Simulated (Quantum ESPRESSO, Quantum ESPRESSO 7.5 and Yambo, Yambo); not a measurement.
# A GW chain in Yambo: SrI2 (1T monolayer)

Wanted: ground state, empty states, screening and self-energy for SrI2 (1T monolayer).

Main program and level: Quantum ESPRESSO 7.5 and Yambo 5.3.0; PBE and many-body steps on it, plane waves.

This is a report of a sequence of runs, with most program output left out.

### 1. Starting point

The cell holds 3 atoms: 1 Sr and 2 I. Cell: a = 4.831 Å, b = 4.831 Å, c = 17.000 Å, α = 90.0°, β = 90.0°, γ = 120.0°. Vacuum lies along c.

The structure was relaxed with PBE. The runs that relaxed it are not among those shown. Spin-orbit coupling is left out unless a step names it.

### 2. Ground state

This step: Quantum ESPRESSO 7.5; DFT, PBE, plane waves, norm-conserving pseudopotentials.

The ground-state density comes first.

File pw.in:

```
&control
  calculation = 'scf'
  prefix = 'x'
  outdir = 'o'
  pseudo_dir = 'pseudo'
/
&system
  ibrav = 0
  nat = 3
  ntyp = 2
  ecutwfc = 76.0
  nbnd = 35
  force_symmorphic = .true.
/
&electrons
  conv_thr = 1e-10
  electron_maxstep = 80
  mixing_beta = 0.5
/
ATOMIC_SPECIES
  Sr 87.62 Sr.upf
  I 126.9 I.upf
CELL_PARAMETERS angstrom
  4.8309600415 0.0000000001 0.0000000000
  -2.4154800209 4.1837341205 0.0000000000
  0.0000000000 0.0000000000 17.0000000000
ATOMIC_POSITIONS crystal
  Sr 0.0000000000 0.0000000000 0.5000000000
  I 0.3333333333 0.6666666667 0.6055502294
  I 0.6666666667 0.3333333333 0.3944497706
K_POINTS automatic
  9 9 1 0 0 0
```

On the command line:

```console
OMP_NUM_THREADS=1 mpirun -n 4 pw.x -nk 4 -in pw.in > pw.out
```

Run time: 78 s. Hardware: 4 MPI ranks of Arm Neoverse V1, shared host; peak memory 1.1 GiB.

This step gave:

```
total energy               : -17952.8710 eV
gap                        : 4.371 eV
k of the valence top       : 0, 0, 0
k of the conduction bottom : 0, 0.4444, 0
least direct gap           : 4.536 eV
```

The gap is indirect, with the least direct gap 0.17 eV higher.

### 3. Bands along the symmetry lines

Levels along a band path, at the cheap level, show where the edges lie and whether the meshes to come will hold them.

File pw.in:

```
&control
  calculation = 'bands'
  prefix = 'x'
  outdir = 'o'
  pseudo_dir = 'pseudo'
/
&system
  ibrav = 0
  nat = 3
  ntyp = 2
  ecutwfc = 76.0
  nbnd = 36
  force_symmorphic = .true.
/
&electrons
  conv_thr = 1e-9
  electron_maxstep = 80
  diago_full_acc = .true.
  diago_thr_init = 5e-6
/
ATOMIC_SPECIES
  Sr 87.62 Sr.upf
  I 126.9 I.upf
CELL_PARAMETERS angstrom
  4.8309600415 0.0000000001 0.0000000000
  -2.4154800209 4.1837341205 0.0000000000
  0.0000000000 0.0000000000 17.0000000000
ATOMIC_POSITIONS crystal
  Sr 0.0000000000 0.0000000000 0.5000000000
  I 0.3333333333 0.6666666667 0.6055502294
  I 0.6666666667 0.3333333333 0.3944497706
K_POINTS crystal
  25
  0.00000000 0.00000000 0.00000000 1
  0.06250000 0.00000000 0.00000000 1
  0.12500000 0.00000000 0.00000000 1
  0.18750000 0.00000000 0.00000000 1
  0.25000000 0.00000000 0.00000000 1
  0.31250000 0.00000000 0.00000000 1
  0.37500000 0.00000000 0.00000000 1
  0.43750000 0.00000000 0.00000000 1
  0.50000000 0.00000000 0.00000000 1
  0.47916667 0.04166667 0.00000000 1
  0.45833333 0.08333333 0.00000000 1
  0.43750000 0.12500000 0.00000000 1
  0.41666666 0.16666666 0.00000000 1
  0.39583333 0.20833333 0.00000000 1
  0.37500000 0.25000000 0.00000000 1
  0.35416666 0.29166666 0.00000000 1
  0.33333333 0.33333333 0.00000000 1
  0.29166666 0.29166666 0.00000000 1
  0.25000000 0.25000000 0.00000000 1
  0.20833333 0.20833333 0.00000000 1
  0.16666666 0.16666666 0.00000000 1
  0.12500000 0.12500000 0.00000000 1
  0.08333333 0.08333333 0.00000000 1
  0.04166667 0.04166667 0.00000000 1
  0.00000000 0.00000000 0.00000000 1
```

It took 45 s on 4 MPI ranks; peak memory 0.83 GiB; 3 min of CPU time.

Numbers from this step:

```
gap                        : 4.355 eV
k of the valence top       : 0, 0, 0
k of the conduction bottom : 0.5, 0, 0
least direct gap           : 4.536 eV
```

The gap is 4.355 eV, −0.016 eV from the run before at this level.

Electronic bands along the path, in eV, zero at the top of the highest filled band:

| point | band 27 | band 28 | band 29 | band 30 | band 31 | band 32 | band 33 | band 34 |
| --- | --- | --- | --- | --- | --- | --- | --- | --- |
| Γ | -0.62 | -0.11 | 0.00 | 0.00 | 4.54 | 5.18 | 5.18 | 5.59 |
| halfway | -0.60 | -0.60 | -0.22 | -0.05 | 4.65 | 5.66 | 5.77 | 5.78 |
| M | -0.55 | -0.45 | -0.44 | -0.39 | 4.35 | 5.95 | 6.14 | 6.50 |
| halfway | -0.73 | -0.58 | -0.42 | -0.41 | 4.75 | 5.91 | 5.94 | 6.69 |
| K | -1.08 | -0.58 | -0.44 | -0.44 | 5.44 | 5.62 | 5.62 | 6.85 |
| halfway | -0.66 | -0.64 | -0.32 | -0.07 | 4.97 | 5.20 | 5.84 | 6.08 |
| Γ | -0.62 | -0.11 | 0.00 | 0.00 | 4.54 | 5.18 | 5.18 | 5.59 |

### 4. Empty states on the mesh, 6×6×1 mesh, 110 bands

The sums over transitions need many empty states on a uniform mesh; this step solves for them.

File pw.in:

```
&control
  calculation = 'nscf'
  prefix = 'x'
  outdir = 'o'
  pseudo_dir = 'pseudo'
/
&system
  ibrav = 0
  nat = 3
  ntyp = 2
  ecutwfc = 76.0
  nbnd = 110
  force_symmorphic = .true.
/
&electrons
  conv_thr = 1e-9
  electron_maxstep = 80
  diago_full_acc = .true.
  diago_thr_init = 5e-6
/
ATOMIC_SPECIES
  Sr 87.62 Sr.upf
  I 126.9 I.upf
CELL_PARAMETERS angstrom
  4.8309600415 0.0000000001 0.0000000000
  -2.4154800209 4.1837341205 0.0000000000
  0.0000000000 0.0000000000 17.0000000000
ATOMIC_POSITIONS crystal
  Sr 0.0000000000 0.0000000000 0.5000000000
  I 0.3333333333 0.6666666667 0.6055502294
  I 0.6666666667 0.3333333333 0.3944497706
K_POINTS automatic
  6 6 1 0 0 0
```

Run time: 90 s. Hardware: 4 MPI ranks; peak memory 1.5 GiB; 6 min of CPU time.

This step gave:

* gap: 4.355 eV
* k of the valence top: 0, 0, 0
* k of the conduction bottom: 0, -0.5, 0
* least direct gap: 4.536 eV
* k points computed: 7
* lowest point of the top converged band, above the valence top: 23.73 eV

On this mesh the gap is 4.355 eV.

### 5. Conversion and set-up

This step: Yambo 5.3.0; conversion and set-up on PBE, plane waves, norm-conserving pseudopotentials.

The states are converted to the many-body program's format and the q mesh is built.

On the command line:

```console
(cd o/x.save; p2y > p2y.log; mv SAVE ../..); yambo > setup.log
```

### 6. Screening and self-energy, 6×6×1 mesh, 110 bands, screening to 68 eV

Now the one-shot GW correction: screening in the RPA, then the self-energy of the levels asked for.

This step: G0W0 on PBE, plane waves, norm-conserving pseudopotentials.

File gw1.in:

```
HF_and_locXC
gw0
dyson
ppa
em1d
rim_cut
rim_w
RandQpts= 3000000
RandGvec= 100 RL
CUTGeo= "slab z"
RandGvecW= 9 RL
EXXRLvcs= 76 Ry
VXCRLvcs= 304 Ry
Chimod= "HARTREE"
% BndsRnXp
 1 | 110 |
%
NGsBlkXp= 5 Ry
% LongDrXp
 1 | 1 | 0 |
%
% GbndRnge
 1 | 110 |
%
DysSolver= "n"
ExtendOut
PPAPntXp= 27.21138 eV
% QPkrange
 1 | 1 | 29 | 32 |
 4 | 4 | 29 | 32 |
%
```

On the command line:

```console
OMP_NUM_THREADS=1 mpirun -n 4 yambo -F gw1.in -J gw1 -C gw1 > gw1.log
```

Numbers from this step:

| Item | Value |
| --- | --- |
| G0W0 gap on the points computed | 6.902 eV |
| starting gap on the mesh | 4.355 eV |
| k of the valence top | 0, 0, 0 |
| k of the conduction bottom | 0, 0, 0 |
| least direct G0W0 gap on the computed points | 6.902 eV |
| Z at the valence top | 0.8307 |
| Z at the conduction bottom | 0.8692 |

The gap on the mesh goes from 4.35 eV to 6.90 eV, a correction of +2.55 eV.

Limits: finite bands, cutoff and mesh; no spin-orbit coupling. v1 is the top filled band, c1 the lowest empty one. The levels before and after the correction (eV, zero at the valence-band top of each column):

|  | conduction bottom | valence top |
| --- | --- | --- |
| Kohn-Sham | 4.35 | 0.00 |
| G0W0 | 6.90 | 0.00 |

|  | level | energy (eV) |
| --- | --- | --- |
| Kohn-Sham | Γ v2-v1 | 0.000 |
| Kohn-Sham | Γ c1 | 4.536 |
| Kohn-Sham | Γ c2 | 5.175 |
| G0W0 | Γ v2-v1 | 0.000 |
| G0W0 | Γ c1 | 6.902 |
| G0W0 | Γ c2 | 8.287 |

### 7. Where the time went

Times are wall times on the hardware named with each run. The host was busy with other work, so they are no guide to cost.

| step | time | memory (GiB) |
| --- | --- | --- |
| ground state | 78 s | 1.1 |
| bands along the symmetry lines | 45 s | 0.83 |
| empty states on the mesh | 90 s | 1.5 |

### 8. What came out

```yaml
pbe_gap: 4.35 eV, indirect
g0w0_gap_on_the_mesh: 6.90 eV
gw_settings: 6×6×1 mesh, 110 bands, screening to 68 eV, Godby-Needs plasmon pole
known_limits: not at the basis limit; no spin-orbit coupling
```

In words: G0W0 moves the gap on the mesh from 4.35 eV to 6.90 eV (+2.55 eV), with Z of 0.83 and 0.87 at the edges. Only 2 of the mesh's irreducible points were corrected, so a valley elsewhere could overtake. The dearest step here is «screening and self-energy». Bands and cutoff are finite, so the gap is not at the basis limit. The miss can reach some tenths of an eV and take either sign; the mesh is an error of its own. In the G0W0 run levels were corrected at 2 k points alone, so a gap called «on the mesh» is the least over those, and an edge elsewhere would be missed. The many-body steps are scalar-relativistic: spin-orbit coupling is not in them.

[Paths, hosts, dates, memory and timing lines, banners, echoed tables and standing remarks are left out of the program output.]

[Logs are printed without paths, hosts, clocks, repeated set-up lines and the standing remarks that a program may print on its own settings, such as how far it seeks lower states.]

[Runs of the session that timed out or met a known fault of the program may be left out.]

[Hosts, paths, dates, database ids (printed as entryN), source tags and the programs' standing remarks are cut or masked in the printed files.]
